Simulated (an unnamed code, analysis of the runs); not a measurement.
# linear K chain: one bond drawn out, part 4 of 4

How fast does the current decay across a gap in a linear K chain?

unnamed code; DFT PBE, plane waves, PAW; relaxation of a chain's period (the session's first sound run).

So far, conductance of the junction (G₀): step 4 (the open system, stretch of the bond -0.2 Å) 0.998; step 7 (stretch of the bond 0.7 Å) 0.961; step 8 (stretch of the bond 1.2 Å) 0.875; step 9 (stretch of the bond 1.8 Å) 0.708; step 11 (stretch of the bond 2.5 Å) 0.468.

### Step 12. The open system, stretch of the bond 3.3 Å

Level of this step: DFT PBE, plane waves, PAW; transmission of a junction in a chain (unnamed code).

The bond is now opened by 3.3 Å, the other bonds kept.

The cell differs from the one that the last finished run ended in (c 53.883 → 54.683 Å).

input.yaml reads:

```yaml
crystal:
  lattice:
    - [7.5, 0.0, 0.0]
    - [0.0, 7.5, 0.0]
    - [0.0, 0.0, 54.6831930003]
  atoms:
    - { symbol: K, position: [0.5, 0.5, 0.0] }
    - { symbol: K, position: [0.5, 0.5, 0.078304366] }
    - { symbol: K, position: [0.5, 0.5, 0.156608732] }
    - { symbol: K, position: [0.5, 0.5, 0.234913098] }
    - { symbol: K, position: [0.5, 0.5, 0.313217463] }
    - { symbol: K, position: [0.5, 0.5, 0.391521829] }
    - { symbol: K, position: [0.5, 0.5, 0.530173805] }
    - { symbol: K, position: [0.5, 0.5, 0.608478171] }
    - { symbol: K, position: [0.5, 0.5, 0.686782537] }
    - { symbol: K, position: [0.5, 0.5, 0.765086902] }
    - { symbol: K, position: [0.5, 0.5, 0.843391268] }
    - { symbol: K, position: [0.5, 0.5, 0.921695634] }
kpoints:
  mp_grid: { grid: [1, 1, 3] }
scf:
  occupations: { method: fermi_dirac, width: 0.05 }
hamiltonian:
  xc: pbe
output:
  transmission:
    e_range: [-2, 2]
    de: 0.035
    kmesh: [1, 1]
    reduced_basis: true
    leads: [[11, 0]]
  dos: { projected: true, e_range: [-4, 3] }
  write_potential: true
  write_density: true
  volumetric_format: npy
```

Command:

```sh
$ dft run input.yaml --threads 4 --pin off --max-ram 8192MiB --backend cpu --events-out ev --progress --plain --runs-dir out
```

Numbers of over 12 decimals in the logs are rounded to 6 here.

The log of the run:

```text
[...]
Crystal: 12 atoms, lattice volume = 3075.930 Å³
Basis set: ecut = 420 eV, 60151 PW (Γ)
Bands: 66, of which v1, the nominal top of the filled ones, is band 54 counted from 1 (53 counted from 0)
Symmetry: 16 space group operations
[...]
k-points: 2 of 3
[...]
basis      : 497 plane waves across, 69 finite elements along
  points     : 1, standing for a mesh of 1 x 1
[...]
filled         : 2.5 meV over the level at which it is neutral
    channels       : 1.000000e0 a spin
[...]
junction   : crystal 0 to crystal 0, -2.14 to 48.26 Å
    transmission   : 2.263414e-1 a spin
[...]
conductance    : 3.0436e13 S/m² at 300 K (3.0382e13 on every other energy)
[...]
resistance     : 2.5596e-2 Ω µm² beyond half of each lead's own
[key lines of the parts left out:]
SCF converged after 11 iterations
Free energy (F): -18450.647070 eV
Fermi energy:    -1.516224 eV
```

The job ended after 87 s (4 threads of AMD EPYC 7R43, shared host; peak memory 2.6 GiB; 5 min of CPU time).

The conductance is 0.221 G₀, with 1 channel a spin open in the lead. The conductance is 0.47 times that of the last run that gave one. The lead's Hamiltonian steps by 3.0 meV, which the program lets pass, though it counts in the error estimate.

### Step 13. The open system, stretch of the bond 4.2 Å

The bond is now opened by 4.2 Å, the other bonds kept.

The cell differs from the one that the last finished run ended in (c 54.683 → 55.583 Å).

input.yaml, the sections that differ from step 12:

```yaml
crystal:
  lattice:
    - [7.5, 0.0, 0.0]
    - [0.0, 7.5, 0.0]
    - [0.0, 0.0, 55.5831930003]
  atoms:
    - { symbol: K, position: [0.5, 0.5, 0.0] }
    - { symbol: K, position: [0.5, 0.5, 0.077036466] }
    - { symbol: K, position: [0.5, 0.5, 0.154072932] }
    - { symbol: K, position: [0.5, 0.5, 0.231109398] }
    - { symbol: K, position: [0.5, 0.5, 0.308145863] }
    - { symbol: K, position: [0.5, 0.5, 0.385182329] }
    - { symbol: K, position: [0.5, 0.5, 0.537781205] }
    - { symbol: K, position: [0.5, 0.5, 0.614817671] }
    - { symbol: K, position: [0.5, 0.5, 0.691854137] }
    - { symbol: K, position: [0.5, 0.5, 0.768890602] }
    - { symbol: K, position: [0.5, 0.5, 0.845927068] }
    - { symbol: K, position: [0.5, 0.5, 0.922963534] }
# kpoints, scf, hamiltonian, output: as in step 12
```

The log of the run:

```text
[...]
Crystal: 12 atoms, lattice volume = 3126.555 Å³
Basis set: ecut = 420 eV, 61081 PW (Γ)
Bands: 66, of which v1, the nominal top of the filled ones, is band 54 counted from 1 (53 counted from 0)
Symmetry: 16 space group operations
[...]
k-points: 2 of 3
[...]
basis      : 497 plane waves across, 70 finite elements along
  points     : 1, standing for a mesh of 1 x 1
[...]
filled         : 2.6 meV over the level at which it is neutral
    channels       : 1.000000e0 a spin
[...]
junction   : crystal 0 to crystal 0, -2.14 to 49.16 Å
    transmission   : 7.346229e-2 a spin
[...]
conductance    : 9.8433e12 S/m² at 300 K (9.8231e12 on every other energy)
[...]
resistance     : 9.4332e-2 Ω µm² beyond half of each lead's own
[key lines of the parts left out:]
SCF converged after 11 iterations
Free energy (F): -18450.634864 eV
Fermi energy:    -1.525815 eV
```

It took 98 s on 4 threads; peak memory 2.7 GiB; 5.7 min of CPU time.

The conductance is 0.0715 G₀, with 1 channel a spin open in the lead. The conductance is 0.32 times that of the last run that gave one. The lead's Hamiltonian steps by 3.1 meV, which the program lets pass, though it counts in the error estimate.

### Step 14. Comparing the runs

Times are for 4 threads of AMD EPYC 7R43, shared host. Results by setting:

| no. | stretch of the bond (Å) | conductance at 300 K (G₀) | time | memory (GiB) |
| --- | --- | --- | --- | --- |
| 1 | -0.2 | 0.9979 | 59 s | 2.5 |
| 2 | 0.3 | 0.9937 | 59 s | 2.5 |
| 3 | 0.7 | 0.9612 | 57 s | 2.5 |
| 4 | 1.2 | 0.8747 | 65 s | 2.6 |
| 5 | 1.8 | 0.7085 | 65 s | 2.6 |
| 6 | 2.5 | 0.4679 | 81 s | 2.6 |
| 7 | 3.3 | 0.2210 | 87 s | 2.6 |
| 8 | 4.2 | 0.07146 | 98 s | 2.7 |

The runs together. The transmission by energy, zero at the Fermi level:

| energy (eV) | -0.2 | 0.3 | 1.2 | 1.8 | 3.3 | 4.2 |
| --- | --- | --- | --- | --- | --- | --- |
| -2.000 | 0 | 0 | 0 | 0 | 0 | 0 |
| -1.790 | 0 | 0 | 0 | 0 | 0 | 0 |
| -1.615 | 0 | 0 | 0 | 0 | 0 | 0 |
| -1.405 | 0 | 0 | 0 | 0 | 0 | 0 |
| -1.195 | 0 | 0 | 0 | 0 | 0 | 0 |
| -0.985 | 0 | 0 | 0 | 0 | 0 | 0 |
| -0.810 | 0 | 0 | 0 | 0 | 0 | 0 |
| -0.600 | 0 | 0 | 0 | 0 | 0 | 0 |
| -0.390 | 0.988 | 0.969 | 0.597 | 0.340 | 0.0536 | 0.0140 |
| -0.215 | 0.995 | 0.987 | 0.782 | 0.556 | 0.125 | 0.0358 |
| -0.005 | 0.998 | 0.994 | 0.878 | 0.715 | 0.226 | 0.0735 |
| 0.205 | 0.998 | 0.993 | 0.857 | 0.674 | 0.196 | 0.0642 |
| 0.415 | 0.998 | 0.995 | 0.889 | 0.734 | 0.250 | 0.0885 |
| 0.590 | 0.999 | 0.997 | 0.924 | 0.805 | 0.332 | 0.130 |
| 0.800 | 1.000 | 0.998 | 0.956 | 0.877 | 0.458 | 0.206 |
| 1.010 | 1.000 | 1.000 | 0.983 | 0.944 | 0.628 | 0.338 |
| 1.115 | 1.000 | 1.000 | 0.992 | 0.969 | 0.719 | 0.428 |
| 1.185 | 1.000 | 1.000 | 0.997 | 0.984 | 0.784 | 0.502 |
| 1.255 | 1.000 | 1.000 | 1.000 | 0.996 | 0.855 | 0.594 |
| 1.325 | 0.999 | 0.999 | 0.997 | 0.999 | 0.933 | 0.715 |
| 1.395 | 0.998 | 0.997 | 0.973 | 0.969 | 0.997 | 0.883 |
| 1.605 | 0 | 0 | 0 | 0 | 0 | 0 |
| 1.815 | 0.996 | 0.991 | 0.871 | 0.779 | 0.598 | 0.467 |

### Step 15. The trend

This step: exponential fit of the tunnelling conductance (analysis of the runs above).

A straight line through the logarithm tests for exponential decay.

Table of conductance of the junction by stretch of one bond:

| stretch of one bond (Å) | conductance of the junction (G₀) |
| --- | --- |
| 1.800 | 0.708 |
| 2.500 | 0.468 |
| 3.300 | 0.221 |
| 4.200 | 0.0715 |

Least-squares line through the logarithm of the conductance of the junction (ln values against stretch of one bond). The fit:

| slope | intercept | r.m.s. residual | points |
| --- | --- | --- | --- |
| -0.9622 | 1.525 | 0.1307 | 4 |

By hand, from the two widest gaps: β = ln(0.221 / 0.0715) / 0.9 Å = 1.25 per Å. With G ∝ exp(−2κd), κ = 0.627 Å⁻¹, and a flat barrier of ħ²κ²/2m = 3.81 eV·Å² × κ² = 1.50 eV would give it.

### Step 16. A varied input: output.transmission.reduced_basis = false

This step: DFT PBE, plane waves, PAW; transmission of a junction in a chain; changed: output.transmission.reduced_basis = false (unnamed code).

The atoms of the transmission run (1.2 Å) are kept and the input is varied, to see whether the result depends on it.

input.yaml reads:

```yaml
crystal:
  lattice:
    - [7.5, 0.0, 0.0]
    - [0.0, 7.5, 0.0]
    - [0.0, 0.0, 52.5831930003]
  atoms:
    - { symbol: K, position: [0.5, 0.5, 0.0] }
    - { symbol: K, position: [0.5, 0.5, 0.081431585] }
    - { symbol: K, position: [0.5, 0.5, 0.16286317] }
    - { symbol: K, position: [0.5, 0.5, 0.244294755] }
    - { symbol: K, position: [0.5, 0.5, 0.32572634] }
    - { symbol: K, position: [0.5, 0.5, 0.407157925] }
    - { symbol: K, position: [0.5, 0.5, 0.51141049] }
    - { symbol: K, position: [0.5, 0.5, 0.592842075] }
    - { symbol: K, position: [0.5, 0.5, 0.67427366] }
    - { symbol: K, position: [0.5, 0.5, 0.755705245] }
    - { symbol: K, position: [0.5, 0.5, 0.83713683] }
    - { symbol: K, position: [0.5, 0.5, 0.918568415] }
kpoints:
  mp_grid: { grid: [1, 1, 3] }
scf:
  occupations: { method: fermi_dirac, width: 0.05 }
hamiltonian:
  xc: pbe
output:
  transmission:
    e_range: [-2, 2]
    de: 0.035
    kmesh: [1, 1]
    reduced_basis: false
    leads: [[11, 0]]
  dos: { projected: true, e_range: [-4, 3] }
  write_potential: true
  write_density: true
  volumetric_format: npy
```

The log of the run:

```text
[...]
Crystal: 12 atoms, lattice volume = 2957.805 Å³
Basis set: ecut = 420 eV, 57863 PW (Γ)
Bands: 66, of which v1, the nominal top of the filled ones, is band 54 counted from 1 (53 counted from 0)
Symmetry: 16 space group operations
[...]
k-points: 2 of 3
[...]
SCF iter   1: F=—  HF=-18450.705977 eV  |F-HF|=—  |Δ(HF+E_count)|=         —  Δρ=1.43e-3  dr2=1.03e0  ethr=1.77e-3  ⟨swp⟩=12.0  Hψ=571  notcnv=0
[...]
SCF iter   9: F=-18450.773170 eV  HF=-18450.773170 eV  |F-HF|=5.56e-8  |Δ(HF+E_count)|=   1.80e-7  Δρ=1.09e-6  dr2=9.35e-8  ethr=9.26e-11  ⟨swp⟩=62.0  Hψ=1196  notcnv=0
SCF 1 converged in 9 iterations: F = -18450.773170 eV  dr2 = 9.35e-8
[...]
transmission: 14 of 73 steps passed
transmission: 22 of 73 steps passed
[...]
transmission: 73 of 73 steps passed
SCF converged after 9 iterations
Free energy (F): -18450.773170 eV
[...]
Internal energy: -18450.680838 eV  (E = F + TS)
E sigma→0 (E₀):  -18450.727004 eV
Entropy (-TS):   -0.092332 eV (-7.694 meV/atom)
Fermi energy:    -1.492316 eV
[...]
--- Band table (eV) ---
  k-point 0: bands = [... 50 lower, -1.9747, -1.8249, -1.7787, -1.5163, -1.4755, -1.1061, -1.0556, -0.5864, ... 8 higher]
  k-point 1: bands = [... 50 lower, -1.9479, -1.8742, -1.7144, -1.6072, -1.3725, -1.2278, -0.9219, -0.7489, ... 8 higher]
--- Transmission ---
  basis      : 497 plane waves across, 73 finite elements along
  points     : 1, standing for a mesh of 1 x 1
[...]
filled         : 2.1 meV over the level at which it is neutral
    channels       : 1.000000e0 a spin
[...]
junction   : crystal 0 to crystal 0, -2.14 to 46.16 Å
    transmission   : 8.781649e-1 a spin
    conductance    : 1.2049e14 S/m² at 300 K (1.2046e14 on every other energy)
[...]
resistance     : 1.0399e-3 Ω µm² beyond half of each lead's own
```

The job ended after 8.5 min (4 threads; peak memory 3.5 GiB; 31 min of CPU time).

This step gave:

```
energy at zero smearing                                      : -18450.7270 eV
transmission at the energy nearest the Fermi level, one spin : 0.8782
step of the lead's Hamiltonian                               : 1.6 meV
conductance of the junction                                  : 0.8747 G₀
```

The transmission, one spin by energy, zero at the Fermi level:

| energy (eV) | transmission, one spin |
| --- | --- |
| -2.00 | 0 |
| -1.90 | 0 |
| -1.79 | 0 |
| -1.69 | 0 |
| -1.58 | 0 |
| -1.48 | 0 |
| -1.37 | 0 |
| -1.23 | 0 |
| -1.12 | 0 |
| -1.02 | 0 |
| -0.92 | 0 |
| -0.81 | 0 |
| -0.70 | 0 |
| -0.60 | 0 |
| -0.49 | 0.366 |
| -0.39 | 0.597 |
| -0.28 | 0.723 |
| -0.18 | 0.808 |
| -0.07 | 0.866 |
| -0.01 | 0.878 |
| 0.07 | 0.873 |
| 0.17 | 0.858 |
| 0.28 | 0.860 |
| 0.38 | 0.881 |
| 0.48 | 0.905 |
| 0.59 | 0.924 |
| 0.69 | 0.940 |
| 0.80 | 0.956 |
| 0.91 | 0.970 |
| 1.01 | 0.983 |
| 1.11 | 0.992 |
| 1.22 | 0.999 |
| 1.25 | 1.000 |
| 1.36 | 0.990 |
| 1.47 | 0.763 |
| 1.57 | 0 |
| 1.68 | 0.0626 |
| 1.78 | 0.830 |
| 1.89 | 0.916 |
| 1.99 | 0.948 |

It took 8.5 min against 65 s for the run it varies, and the conductance is 0.875 G₀ against 0.875 G₀.

The transmission at the energy nearest the Fermi level, one spin, channels at the energy nearest the Fermi level, one spin, step of the lead's Hamiltonian and conductance of the lead as this run defines it stay within 0.2 % plus 0.001 of the run it varies.

### Step 17. A varied input

This step: DFT PBE, plane waves, PAW; transmission of a junction in a chain; changed: kpoints.mp_grid.shift = [0.0, 0.0, 0.5], basis.ecutwfc = "36.7 Ry" (unnamed code).

The atoms of the transmission run (1.2 Å) are kept and the input is varied, to see whether the result depends on it.

Edit input.yaml of step 16 so:

```diff
@@ -19,3 +19,3 @@
 kpoints:
-  mp_grid: { grid: [1, 1, 3] }
+  mp_grid: { grid: [1, 1, 3], shift: [0.0, 0.0, 0.5] }
 scf:
@@ -29,3 +29,3 @@
     kmesh: [1, 1]
-    reduced_basis: false
+    reduced_basis: true
     leads: [[11, 0]]
@@ -35 +35,3 @@
   volumetric_format: npy
+basis:
+  ecutwfc: "36.7 Ry"
```

The log of the run:

```text
[...]
Crystal: 12 atoms, lattice volume = 2957.805 Å³
Basis set: ecut = 499.328938 eV, 75079 PW (Γ)
Bands: 66, of which v1, the nominal top of the filled ones, is band 54 counted from 1 (53 counted from 0)
Symmetry: 16 space group operations
[...]
k-points: 2 of 3
[...]
SCF iter   1: F=—  HF=-18450.706460 eV  |F-HF|=—  |Δ(HF+E_count)|=         —  Δρ=1.41e-3  dr2=1.02e0  ethr=1.77e-3  ⟨swp⟩=8.5  Hψ=496  notcnv=0
[...]
SCF iter   9: F=-18450.773905 eV  HF=-18450.773905 eV  |F-HF|=4.78e-8  |Δ(HF+E_count)|=   2.01e-7  Δρ=1.08e-6  dr2=9.47e-8  ethr=9.26e-11  ⟨swp⟩=57.5  Hψ=1251  notcnv=0
SCF 1 converged in 9 iterations: F = -18450.773905 eV  dr2 = 9.47e-8
[...]
transmission: 71 of 426 steps passed
transmission: 142 of 426 steps passed
[...]
transmission: 426 of 426 steps passed
SCF converged after 9 iterations
Free energy (F): -18450.773905 eV
[...]
Internal energy: -18450.681972 eV  (E = F + TS)
E sigma→0 (E₀):  -18450.727939 eV
Entropy (-TS):   -0.091934 eV (-7.661 meV/atom)
Fermi energy:    -1.492143 eV
[...]
--- Band table (eV) ---
  k-point 0: bands = [... 50 lower, -1.9659, -1.8454, -1.7545, -1.5563, -1.4324, -1.1595, -0.9993, -0.6628, ... 8 higher]
  k-point 1: bands = [... 50 lower, -1.9358, -1.8900, -1.6842, -1.6409, -1.3273, -1.2758, -0.8578, -0.8158, ... 8 higher]
--- Transmission ---
  basis      : 593 plane waves across, 71 finite elements along
  points     : 1, standing for a mesh of 1 x 1
[...]
filled         : 2.3 meV over the level at which it is neutral
    channels       : 1.000000e0 a spin
[...]
junction   : crystal 0 to crystal 0, -2.14 to 46.16 Å
    transmission   : 8.781044e-1 a spin
[...]
conductance    : 1.2048e14 S/m² at 300 K (1.2045e14 on every other energy)
[...]
resistance     : 1.0405e-3 Ω µm² beyond half of each lead's own
```

Elapsed: 82 s, on 4 threads; peak memory 3.2 GiB.

Numbers from this step:

| Property | Result |
| --- | --- |
| energy at zero smearing | -18450.7279 eV |
| transmission at the energy nearest the Fermi level, one spin | 0.8781 |

Transmission, one spin against energy, zero at the Fermi level:

| energy (eV) | transmission, one spin |
| --- | --- |
| -2.000 | 0 |
| -1.895 | 0 |
| -1.790 | 0 |
| -1.685 | 0 |
| -1.615 | 0 |
| -1.510 | 0 |
| -1.405 | 0 |
| -1.300 | 0 |
| -1.195 | 0 |
| -1.090 | 0 |
| -0.985 | 0 |
| -0.915 | 0 |
| -0.810 | 0 |
| -0.705 | 0 |
| -0.600 | 0 |
| -0.495 | 0.367 |
| -0.390 | 0.597 |
| -0.285 | 0.723 |
| -0.215 | 0.782 |
| -0.110 | 0.852 |
| -0.005 | 0.878 |
| 0.100 | 0.868 |
| 0.205 | 0.856 |
| 0.310 | 0.866 |
| 0.415 | 0.889 |
| 0.485 | 0.905 |
| 0.590 | 0.924 |
| 0.695 | 0.940 |
| 0.800 | 0.956 |
| 0.905 | 0.970 |
| 1.010 | 0.983 |
| 1.115 | 0.992 |
| 1.185 | 0.997 |
| 1.255 | 1.000 |
| 1.290 | 1.000 |
| 1.395 | 0.972 |
| 1.500 | 0 |
| 1.605 | 0 |
| 1.710 | 0.604 |
| 1.815 | 0.872 |
| 1.885 | 0.916 |

It took 82 s against 65 s for the run it varies, and the conductance is 0.875 G₀ against 0.875 G₀.

The transmission at the energy nearest the Fermi level, one spin, channels at the energy nearest the Fermi level, one spin, step of the lead's Hamiltonian and conductance of the lead as this run defines it stay within 0.2 % plus 0.001 of the run it varies.

### Step 18. What came out

| Property | Result |
| --- | --- |
| conductance, bond stretched by -0.2 Å | 0.998 G₀ |
| conductance, bond stretched by 0.3 Å | 0.994 G₀ |
| conductance, bond stretched by 0.7 Å | 0.961 G₀ |
| conductance, bond stretched by 1.2 Å | 0.875 G₀ |
| conductance, bond stretched by 1.8 Å | 0.708 G₀ |
| conductance, bond stretched by 2.5 Å | 0.468 G₀ |
| conductance, bond stretched by 3.3 Å | 0.221 G₀ |
| conductance, bond stretched by 4.2 Å | 0.0715 G₀ |
| mean slope of −ln G over the 4 widest gaps | 0.96 per Å, one decade in 2.39 Å |

**Reading.** The conductance falls from 0.998 G₀ to 0.0715 G₀ as the bond goes from -0.2 to 4.2 Å of stretch. The fit over the 4 widest gaps begins near contact or bends, so its slope of 0.96 per Å is a mean and no vacuum decay constant. The other bonds were kept at the relaxed length, so the jump to contact of a real chain is absent. Transport is coherent and elastic here: the atoms are frozen, so scattering by vibrations plays no part. The box is narrow for bonds this long, so the chain feels its sideways images. The lead's cell of one atom keeps the chain straight and evenly spaced; a zigzag or dimerised form may lie lower.

[Logs are printed without paths, hosts, clocks, repeated set-up lines and the standing remarks that a program may print on its own settings, such as how far it seeks lower states.]

[Hosts, paths, dates, database ids (printed as entryN), source tags and the programs' standing remarks are cut or masked in the printed files.]
